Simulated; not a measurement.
# Simulated STM of Au(100)-(3x1)-Sb, bridge site

Aim: Tersoff-Hamann images and vacuum spectra of Au(100)-(3x1)-Sb, bridge site.

Calculated with an electronic-structure code; plane-wave DFT, r2SCAN, built-in PAW, in the first sound run; inputs show where later runs differ.

## (1) Set-up

The cell holds 13 atoms: 12 Au and 1 Sb. Cell: a = 8.655 Å, b = 2.885 Å, c = 25.525 Å, α = 90.0°, β = 90.0°, γ = 90.0°. Vacuum lies along c.

Structure file:

```cif
data_structure
_symmetry_space_group_name_H-M 'P 1'
_symmetry_Int_Tables_number 1
_cell_length_a 8.6550
_cell_length_b 2.8850
_cell_length_c 25.5250
_cell_angle_alpha 90.000
_cell_angle_beta 90.000
_cell_angle_gamma 90.000
_cell_volume 637.35
loop_
_atom_site_label
_atom_site_type_symbol
_atom_site_fract_x
_atom_site_fract_y
_atom_site_fract_z
_atom_site_occupancy
Au1 Au 0.16667 0.50000 0.33301 1
Au2 Au 0.50000 0.50000 0.33301 1
Au3 Au 0.83333 0.50000 0.33301 1
Au4 Au 0.00000 0.00000 0.41293 1
Au5 Au 0.33333 0.00000 0.41293 1
Au6 Au 0.66667 0.00000 0.41293 1
Au7 Au 0.16667 0.50000 0.49285 1
Au8 Au 0.50000 0.50000 0.49285 1
Au9 Au 0.83333 0.50000 0.49285 1
Au10 Au 0.00000 0.00000 0.57277 1
Au11 Au 0.33333 0.00000 0.57277 1
Au12 Au 0.66667 0.00000 0.57277 1
Sb13 Sb 0.16667 0.00000 0.66699 1
```

## (2) Relaxing the slab

The structure is relaxed first, because levels and dipoles at a surface follow the positions of the outer atoms.

File input.yaml:

```yaml
crystal:
  lattice:
    - [8.6549870017, 0.0, 0.0]
    - [0.0, 2.8849956672, 0.0]
    - [0.0, 0.0, 25.5250363823]
  atoms:
    - { symbol: Au, position: [0.16666667, 0.5, 0.3330063814] }
    - { symbol: Au, position: [0.5, 0.5, 0.3330063814] }
    - { symbol: Au, position: [0.83333333, 0.5, 0.3330063814] }
    - { symbol: Au, position: [0.0, 0.0, 0.4129279129] }
    - { symbol: Au, position: [0.33333333, 0.0, 0.4129279129] }
    - { symbol: Au, position: [0.66666667, 0.0, 0.4129279129] }
    - { symbol: Au, position: [0.16666667, 0.5, 0.4928494444] }
    - { symbol: Au, position: [0.5, 0.5, 0.4928494444] }
    - { symbol: Au, position: [0.83333333, 0.5, 0.4928494444] }
    - { symbol: Au, position: [0.0, 0.0, 0.572770976] }
    - { symbol: Au, position: [0.33333333, 0.0, 0.572770976] }
    - { symbol: Au, position: [0.66666667, 0.0, 0.572770976] }
    - { symbol: Sb, position: [0.1666666667, 0.0, 0.6669936186] }
kpoints:
  mp_grid: { grid: [4, 10, 1] }
hamiltonian:
  xc: r2scan
scf:
  occupations: { method: fermi_dirac, width: 0.1 }
  convergence: { dr2_threshold: 1.0e-08 }
efield:
  axis: 3
  dipole_correction: true
  ramp_position: 0.97
  ramp_width: 0.06
relax:
  f_tol: 0.015
  max_steps: 90
  constraints: [{ sites: [0, 1, 2, 3, 4, 5] }]
output:
  write_potential: true
  write_density: true
  volumetric_format: npy
```

Started as:

```console
dft run input.yaml --threads 4 --pin off --max-ram 12288MiB --backend cpu --events-out ev --progress --plain --runs-dir out
```

Numbers of over 12 decimals in the logs are rounded to 6 here.

The log of the run:

```text
Engine: dft, aarch64-unknown-linux-gnu
Pseudopotentials: kind: paw
Pseudopotential: Au, paw, valence charge 19, recommended cutoff 500 eV (meta_gga), Au.paw
Pseudopotential: Sb, paw, valence charge 15, recommended cutoff 500 eV (meta_gga), Sb.paw
Functional definition: r2SCAN
  parameter k0 = 0.174
  parameter k1 = 0.065
  parameter a1 = 4.9479
  exchange = r2scan_x(k0 = k0, k1 = k1, a1 = a1)
  correlation = r2scan_c
Crystal: 13 atoms, lattice volume = 637.350 Å³
Basis set: ecut = 500 eV, 16233 PW (Γ), exchange–correlation on 256×96×768 points (64 copies of the dense FFT grid, shifted against one another)
Bands: 146, of which v1, the nominal top of the filled ones, is band 122 counted from 1 (121 counted from 0)
Symmetry: 4 space group operations
Space group: Pmm2 (ITA 25), of the structure as read, at distance tolerance 8.6e-5 Å
k-points: 18 of 40
Non-local potential: Au, projectors of the file, l = 0: 3, l = 1: 2, l = 2: 2, l = 3: 1
Non-local potential: Sb, projectors of the file, l = 0: 2, l = 1: 2, l = 2: 2, l = 3: 2
PAW form: soft (Blöchl's): semilocal exchange-correlation on the pseudo side does not see the compensation charge
PAW frozen core: Au, regenerated for the run's functional (the file was generated under x = pbe(κ = 0.804, μ = 0.219515), c = pbe(β = 0.066725))
PAW frozen core: Sb, regenerated for the run's functional (the file was generated under x = pbe(κ = 0.804, μ = 0.219515), c = pbe(β = 0.066725))
PAW one-centre angular grid: Au, 590 points (default); XC on 160 Gauss nodes
PAW one-centre angular grid: Sb, 590 points (default); XC on 160 Gauss nodes
Initial density: superposition of atomic densities (neutral atoms: chi_scale 0, normalization atom), corrected by the library's trained network
Initial wavefunctions: pseudopotential atomic-orbital guess
Functional: x = r2scan, c = r2scan; τ floored in thin density (d = 2e-4 eV/Å³)
SCF iter   1: F=—  HF=-164458.244042 eV  |F-HF|=—  |Δ(HF+E_count)|=         —  Δρ=8.54e-3  dr2=9.97e-1  dr2_τ=4.74e-2  ethr=1.77e-3  p=0.053 e·Å  D=1.50e-2 V/Å  ΔV_dip=-0.38 eV  dr2_dipole=2.27e-1  V_vac-E_F(+/−)=4.48/4.86 eV  ⟨swp⟩=7.2  Hψ=10745  notcnv=0  defer=140
efield: sawtooth ramp at fractional position 0.9700 (set: `efield.ramp_position`, or a place that a band, a saddle search or an elastic batch's reference lends), width 0.0600; the density the first Hamiltonian is built on has a dipole p = 0.053 e·Å; the dipole correction subtracts the counter field D = 1.50e-2 V/Å, which shifts the + side's vacuum level by -0.38 eV against the − side's; the planar-averaged density in the ramp window peaks in size at 1.1e-5 e/Å³
preconditioner: auto → LDOS  [metal: Δε(μ)=0.067 eV  Ē_g=9.154 eV  σ=0.100 eV  W_gap=0.16  n_scr=122 (ndim 8)  ℏωp=17.2 eV  f_vac=0.586  D(μ)=4.70/eV (n_scr^D=22)  β→1.0]
SCF iter   2: F=—  HF=-164458.360491 eV  |F-HF|=—  |Δ(HF+E_count)|=   1.16e-1  Δρ=9.56e-3  dr2=5.99e-1  dr2_τ=7.27e-2  ethr=4.10e-4  p=0.091 e·Å  D=2.59e-2 V/Å  ΔV_dip=-0.66 eV  dr2_dipole=2.11e-2  V_vac-E_F(+/−)=4.37/5.04 eV  ⟨swp⟩=2.7  Hψ=5090  notcnv=0  defer=230
SCF iter   3: F=—  HF=-164458.191701 eV  |F-HF|=—  |Δ(HF+E_count)|=   1.69e-1  Δρ=7.33e-4  dr2=3.58e-3  dr2_τ=1.13e-3  ethr=2.46e-4  p=0.088 e·Å  D=2.50e-2 V/Å  ΔV_dip=-0.64 eV  dr2_dipole=6.00e-5  V_vac-E_F(+/−)=4.41/5.05 eV  ⟨swp⟩=2.1  Hψ=3887  notcnv=0  defer=230
SCF iter   4: F=—  HF=-164458.192613 eV  |F-HF|=—  |Δ(HF+E_count)|=   9.12e-4  Δρ=3.39e-4  dr2=9.27e-4  dr2_τ=5.70e-5  ethr=1.47e-6  p=0.091 e·Å  D=2.60e-2 V/Å  ΔV_dip=-0.66 eV  dr2_dipole=8.02e-6  V_vac-E_F(+/−)=4.41/5.07 eV  ⟨swp⟩=3.0  Hψ=6018  notcnv=0  defer=227
SCF iter   5: F=—  HF=-164458.192526 eV  |F-HF|=—  |Δ(HF+E_count)|=   8.71e-5  Δρ=1.25e-4  dr2=1.55e-4  dr2_τ=1.03e-5  ethr=3.82e-7  p=0.091 e·Å  D=2.57e-2 V/Å  ΔV_dip=-0.66 eV  dr2_dipole=3.11e-6  V_vac-E_F(+/−)=4.41/5.07 eV  ⟨swp⟩=2.0  Hψ=3655  notcnv=0  defer=227
SCF iter   6: F=—  HF=-164458.192532 eV  |F-HF|=—  |Δ(HF+E_count)|=   5.87e-6  Δρ=3.24e-5  dr2=8.63e-6  dr2_τ=7.86e-7  ethr=6.36e-8  p=0.091 e·Å  D=2.58e-2 V/Å  ΔV_dip=-0.66 eV  dr2_dipole=1.25e-6  V_vac-E_F(+/−)=4.41/5.07 eV  ⟨swp⟩=2.5  Hψ=4044  notcnv=0  defer=227
SCF iter   7: F=—  HF=-164458.193392 eV  |F-HF|=—  |Δ(HF+E_count)|=   8.60e-4  Δρ=1.27e-5  dr2=1.42e-6  dr2_τ=8.54e-8  ethr=3.55e-9  p=0.091 e·Å  D=2.57e-2 V/Å  ΔV_dip=-0.66 eV  dr2_dipole=1.20e-8  V_vac-E_F(+/−)=4.41/5.07 eV  ⟨swp⟩=3.0  Hψ=4537  notcnv=0  defer=227
SCF iter   8: F=—  HF=-164458.193392 eV  |F-HF|=—  |Δ(HF+E_count)|=   2.37e-7  Δρ=3.84e-6  dr2=9.80e-8  dr2_τ=5.34e-9  ethr=5.85e-10  p=0.091 e·Å  D=2.57e-2 V/Å  ΔV_dip=-0.66 eV  dr2_dipole=1.67e-8  V_vac-E_F(+/−)=4.41/5.07 eV  ⟨swp⟩=2.0  Hψ=3666  notcnv=0  defer=227
SCF iter   9: F=—  HF=-164458.193392 eV  |F-HF|=—  |Δ(HF+E_count)|=   1.24e-7  Δρ=1.48e-6  dr2=1.40e-8  dr2_τ=1.64e-9  ethr=4.12e-12  p=0.091 e·Å  D=2.57e-2 V/Å  ΔV_dip=-0.66 eV  dr2_dipole=2.97e-10  V_vac-E_F(+/−)=4.41/5.07 eV  ⟨swp⟩=11.2  Hψ=19354  notcnv=0
SCF iter  10: F=-164458.193392 eV  HF=-164458.193392 eV  |F-HF|=3.49e-9  |Δ(HF+E_count)|=   4.63e-9  Δρ=4.71e-7  dr2=1.48e-9  dr2_τ=1.60e-10  ethr=4.12e-12  p=0.091 e·Å  D=2.57e-2 V/Å  ΔV_dip=-0.66 eV  dr2_dipole=2.64e-11  V_vac-E_F(+/−)=4.41/5.07 eV  ⟨swp⟩=9.4  Hψ=17413  notcnv=0
SCF 1 converged in 10 iterations: F = -164458.193392 eV  dr2 = 1.48e-9
  greatest PAW one-centre occupation: 1.003 electrons in one spin orbital (limit 2), on the Au atom at site 10 (counted from 0), in its partial waves of l = 0
relax step   1: F+E_penalty+E_count = -164458.19339227 eV  Δ(F+E_penalty+E_count) = +0.000e0 eV  max|allowed force component| = 8.560e-1 eV/Å  Δτ_max = 0.0000 Å  (10 SCF iters, accepted)
Initial density: handed on by an earlier stage of this run
Initial wavefunctions: those handed on with the density
iter 1 solved again at ethr=7.41e-5 eV; its pass at ethr=3.10e-3 eV (dr2=1.80e-1 eV) is discarded
SCF iter   1: F=—  HF=-164456.268797 eV  |F-HF|=—  |Δ(HF+E_count)|=         —  Δρ=4.04e-3  dr2=1.59e-1  dr2_τ=1.44e1  ethr=7.41e-5  p=0.091 e·Å  D=2.57e-2 V/Å  ΔV_dip=-0.66 eV  dr2_dipole=2.71e-2  V_vac-E_F(+/−)=4.38/5.04 eV  ⟨swp⟩=2.0  Hψ=10495  notcnv=0  defer=228
[...]
NSCF: frozen V_eff on 18 k-points
the band table was solved once a step of the walk had ended and its energy, with any forces and stress, was formed, with the checks that follow a solve (14155 applications of the Hamiltonian). They found nothing against the state; the energy, forces and stress were not computed again (output.eigenvalues in the input reference)
iter 1 solved again at ethr=3.87e-12 eV; its pass at ethr=3.10e-3 eV (dr2=9.42e-9 eV) is discarded
SCF iter   1: F=—  HF=-164458.423108 eV  |F-HF|=—  |Δ(HF+E_count)|=         —  Δρ=1.28e-6  dr2=9.26e-9  dr2_τ=5.88e-10  ethr=3.87e-12  p=0.093 e·Å  D=2.63e-2 V/Å  ΔV_dip=-0.67 eV  dr2_dipole=2.44e-10  V_vac-E_F(+/−)=4.41/5.08 eV  ⟨swp⟩=2.1  Hψ=9078  notcnv=0
efield: sawtooth ramp at fractional position 0.9700 (kept from the solve that this one continues, or follows in the run), width 0.0600; the density the first Hamiltonian is built on has a dipole p = 0.093 e·Å; the dipole correction subtracts the counter field D = 2.63e-2 V/Å, which shifts the + side's vacuum level by -0.67 eV against the − side's; the planar-averaged density in the ramp window peaks in size at 1.5e-5 e/Å³
preconditioner: auto → LDOS  [metal: Δε(μ)=0.025 eV  Ē_g=9.059 eV  σ=0.100 eV  W_gap=0.06  n_scr=122 (ndim 8)  ℏωp=17.2 eV  f_vac=0.584  D(μ)=4.98/eV (n_scr^D=22)  β→1.0]
iter 2 met the thresholds in force, and the SCF goes on: an eigenvalue changes by 6.21 meV, over its tolerance of 3.16 meV (output.eigenvalues, Limitations)
SCF iter   2: F=-164458.423108 eV  HF=-164458.423108 eV  |F-HF|=6.98e-10  |Δ(HF+E_count)|=   1.30e-8  Δρ=6.61e-7  dr2=4.92e-9  dr2_τ=2.17e-10  ethr=3.81e-12  p=0.093 e·Å  D=2.63e-2 V/Å  ΔV_dip=-0.67 eV  dr2_dipole=3.88e-11  V_vac-E_F(+/−)=4.41/5.08 eV  ⟨swp⟩=9.6  Hψ=17487  notcnv=0
iter 3 met the thresholds in force, and the SCF goes on: an eigenvalue changes by 5.78 meV, over its tolerance of 3.16 meV (output.eigenvalues, Limitations)
SCF iter   3: F=-164458.423108 eV  HF=-164458.423108 eV  |F-HF|=1.16e-9  |Δ(HF+E_count)|=   1.05e-9  Δρ=3.93e-7  dr2=1.70e-9  dr2_τ=8.91e-11  ethr=2.02e-12  p=0.093 e·Å  D=2.63e-2 V/Å  ΔV_dip=-0.67 eV  dr2_dipole=3.12e-11  V_vac-E_F(+/−)=4.41/5.08 eV  ⟨swp⟩=7.2  Hψ=17029  notcnv=0
Mixer restart at iter 3: flushing history
SCF iter   4: F=-164458.423108 eV  HF=-164458.423108 eV  |F-HF|=1.83e-7  |Δ(HF+E_count)|=   8.18e-9  Δρ=9.05e-7  dr2=1.25e-7  dr2_τ=3.53e-10  ethr=1.00e-12  p=0.093 e·Å  D=2.63e-2 V/Å  ΔV_dip=-0.67 eV  dr2_dipole=6.00e-8  V_vac-E_F(+/−)=4.41/5.08 eV  ⟨swp⟩=3.0  Hψ=5310  notcnv=0  κ⁻¹=1.0e0(r=1)
SCF iter   5: F=-164458.423108 eV  HF=-164458.423108 eV  |F-HF|=1.88e-7  |Δ(HF+E_count)|=  3.20e-10  Δρ=8.48e-7  dr2=1.27e-7  dr2_τ=4.28e-10  ethr=1.00e-12  p=0.093 e·Å  D=2.63e-2 V/Å  ΔV_dip=-0.67 eV  dr2_dipole=6.32e-8  V_vac-E_F(+/−)=4.41/5.08 eV  ⟨swp⟩=2.1  Hψ=3628  notcnv=0  κ⁻¹=1.4e-2(r=2)
SCF iter   6: F=-164458.423108 eV  HF=-164458.423108 eV  |F-HF|=8.29e-9  |Δ(HF+E_count)|=   4.95e-9  Δρ=3.53e-7  dr2=8.33e-9  dr2_τ=9.44e-11  ethr=1.00e-12  p=0.093 e·Å  D=2.63e-2 V/Å  ΔV_dip=-0.67 eV  dr2_dipole=8.97e-11  V_vac-E_F(+/−)=4.41/5.08 eV  ⟨swp⟩=8.7  Hψ=17973  notcnv=0
SCF 5 converged in 6 iterations: F = -164458.423108 eV  dr2 = 8.33e-9
NSCF: frozen V_eff on 18 k-points
the band table was solved once a step of the walk had ended and its energy, with any forces and stress, was formed, with the checks that follow a solve (10513 applications of the Hamiltonian). They found nothing against the state; the energy, forces and stress were not computed again (output.eigenvalues in the input reference)
WARN: The output density's exchange-correlation potential varies sharply where the density is thin. Do not read a vacuum level from v_tot or v_xc, or from such a field of the output density. On a cell that repeats whose density bears no net charge and no dipole along the vacuum's axis use v_es (v_loc + v_h of the components); under efield.dipole_correction with no amplitude use v_es + v_field, which holds any externa [...]
SCF converged after 6 iterations
an eigenvalue changed by more than its tolerance at an iteration that met the thresholds in force, so the SCF went on 2 times, its first undamped step at iteration 3: the last check found none over its tolerance
Free energy (F): -164458.423108 eV
Harris-Foulkes:  -164458.423108 eV  (|F-HF|=8.29e-9)
Internal energy: -164458.262691 eV  (E = F + TS)
E sigma→0 (E₀):  -164458.342899 eV
Entropy (-TS):   -0.160417 eV (-12.340 meV/atom)
Fermi energy:    3.985919 eV
Dipole field:    D = 0.026332 V/Å  (p = 0.092746 e·Å, saw-weighted, corrected)
Work function:   Φ+ = 4.4113 eV   Φ− = 5.0834 eV
Levels:          The Fermi level and band energies are counted from a zero that moves with the ramp; work functions are not
--- Per-component energies (eV) ---
  E_band       = -6686.163343
  E_kinetic    = 7468.193043
  E_local      = -402886.012888  (includes V_loc(G=0)·N_el)
  E_nonlocal   = 1274.526799
  E_hartree    = 197992.007884
  E_xc         = -2738.233240
  E_vxc        = -3777.022770  (∫ρ·V_xc dr)
  E_paw        = -121378.630457  (= ΣΔE_a)
  E_vpaw       = -5014.720145  (= ΣTr[D̂ρ^β])
  E_aug_tail   = 0.008486  (compensation charges beyond the density's cutoff)
  E_vtau       = 259.568759  (kinetic-family band-sum trace: ∫τ·v_τ [+ j·A + Jᵃ·Aᵃ] dr)
  E_efield     = 0.001221  (sawtooth field / dipole correction)
  E_vefield    = 5.243866  (∫n·V_field dr)
  E_ewald      = 155811.486310
  E_core_change = -1.609848  (= ΣΔE_core)
  E_smearing   = -0.160417  (= −TS)
  E_closure    = -0.000000  (closes the sum)
  Σ components = -164458.423108   (vs F -164458.423108, Δ=0.00e0)
--- Forces (eV/Å), atoms counted from 1 ---
  atom   1  Au     0.00000000    -0.00000000    -0.11303913
  atom   2  Au     0.03852019    -0.00000000    -0.16473235
  atom   3  Au    -0.03852019     0.00000000    -0.16473235
  atom   4  Au     0.08440138     0.00000000     0.14035004
  atom   5  Au    -0.08440138    -0.00000000     0.14035004
  atom   6  Au    -0.00000000     0.00000000     0.16330779
  atom   7  Au     0.00000000     0.00000000    -0.01307128
  atom   8  Au     0.00033547    -0.00000000     0.00170135
  atom   9  Au    -0.00033547     0.00000000     0.00170135
  atom  10  Au    -0.00037571    -0.00000000     0.00753921
  atom  11  Au     0.00037571     0.00000000     0.00753921
  atom  12  Au     0.00000000     0.00000000    -0.00886705
  atom  13  Sb    -0.00000000    -0.00000000     0.00197433
  max |Σ_I F_I| component: 2.12e-5 eV/Å
--- Band table (eV; the first three rows and the last of 18) ---
  k-point 0: bands = [... 118 lower, 1.8147, 1.8618, 1.9479, 2.1780, 2.5606, 3.3924, 3.9844, 4.8453, ... 20 higher]
  k-point 1: bands = [... 118 lower, 1.7854, 1.9410, 1.9611, 2.5020, 2.9959, 3.7789, 4.2934, 5.3076, ... 20 higher]
  k-point 2: bands = [... 118 lower, 1.9660, 2.1109, 2.4774, 3.2054, 3.7745, 4.5778, 4.9689, 6.0158, ... 20 higher]
  k-point 17: bands = [... 118 lower, 4.3856, 4.7346, 4.7500, 4.9989, 5.3061, 5.3670, 5.4558, 6.3874, ... 20 higher]
--- Relaxed structure (4 steps of the walk, 4 accepted, 0 SCFs on fresh bases) ---
  F+E_penalty+E_count = -164458.42310806 eV   max|allowed force component| = 1.304e-2 eV/Å
  atoms:
    - { symbol: Au, position: [0.166667, 0.500000, 0.333006] }
    - { symbol: Au, position: [0.500000, 0.500000, 0.333006] }
    - { symbol: Au, position: [0.833333, 0.500000, 0.333006] }
    - { symbol: Au, position: [1.6666666615193184e-9, 0.0, 0.412928] }
    - { symbol: Au, position: [0.333333, 0.0, 0.412928] }
    - { symbol: Au, position: [0.666667, 0.0, 0.412928] }
    - { symbol: Au, position: [0.166667, 0.500000, 0.496942] }
    - { symbol: Au, position: [0.496596, 0.500000, 0.494723] }
    - { symbol: Au, position: [0.836737, 0.500000, 0.494723] }
    - { symbol: Au, position: [-0.015222, 0, 0.580363] }
    - { symbol: Au, position: [0.348556, 0, 0.580363] }
    - { symbol: Au, position: [0.666667, 0, 0.575112] }
    - { symbol: Sb, position: [0.166667, 0, 0.664072] }
```

The job ended after 9.5 min (4 threads of Arm Neoverse V1, shared host; peak memory 4.6 GiB; 38 min of CPU time).

Relaxation path:

| step | energy less that of the first step (eV) | largest force component (eV/Å) |
| --- | --- | --- |
| 1 | 0.0000 | 0.8560 |
| 2 | -0.2165 | 0.2490 |
| 3 | -0.2286 | 0.0856 |
| 4 | -0.2297 | 0.0130 |

Forces are held to the 4 operations that the run works with; a distortion that breaks them can't arise in this run.

The atoms that moved most (Å):

| atom | dx | dy | dz | length |
| --- | --- | --- | --- | --- |
| Au11 | 0.132 | 0.000 | 0.194 | 0.234 |
| Au10 | -0.132 | 0.000 | 0.194 | 0.234 |
| Au7 | 0.000 | 0.000 | 0.104 | 0.104 |
| Sb13 | 0.000 | 0.000 | -0.075 | 0.075 |
| Au12 | 0.000 | 0.000 | 0.060 | 0.060 |
| Au9 | 0.029 | 0.000 | 0.048 | 0.056 |
| Au8 | -0.029 | 0.000 | 0.048 | 0.056 |

Numbers from this step:

- energy at zero smearing: -164458.3429 eV
- work function, upper face: 4.411 eV
- work function, lower face: 5.083 eV
- dipole along the normal: 0.09275 e·Å
- step between the vacuum levels: -0.6721 eV

The relaxation took 4 steps and lowered the energy by 0.23 eV; the largest force on the free atoms ends at 0.013 eV/Å.

The work function of the upper face is 4.41 eV.

(Part 1 of 3 ends here.)

[Logs are printed without paths, hosts, clocks, repeated set-up lines and the standing remarks that a program may print on its own settings, such as how far it seeks lower states.]

[Hosts, paths, dates, database ids (printed as entryN), source tags and the programs' standing remarks are cut or masked in the printed files.]
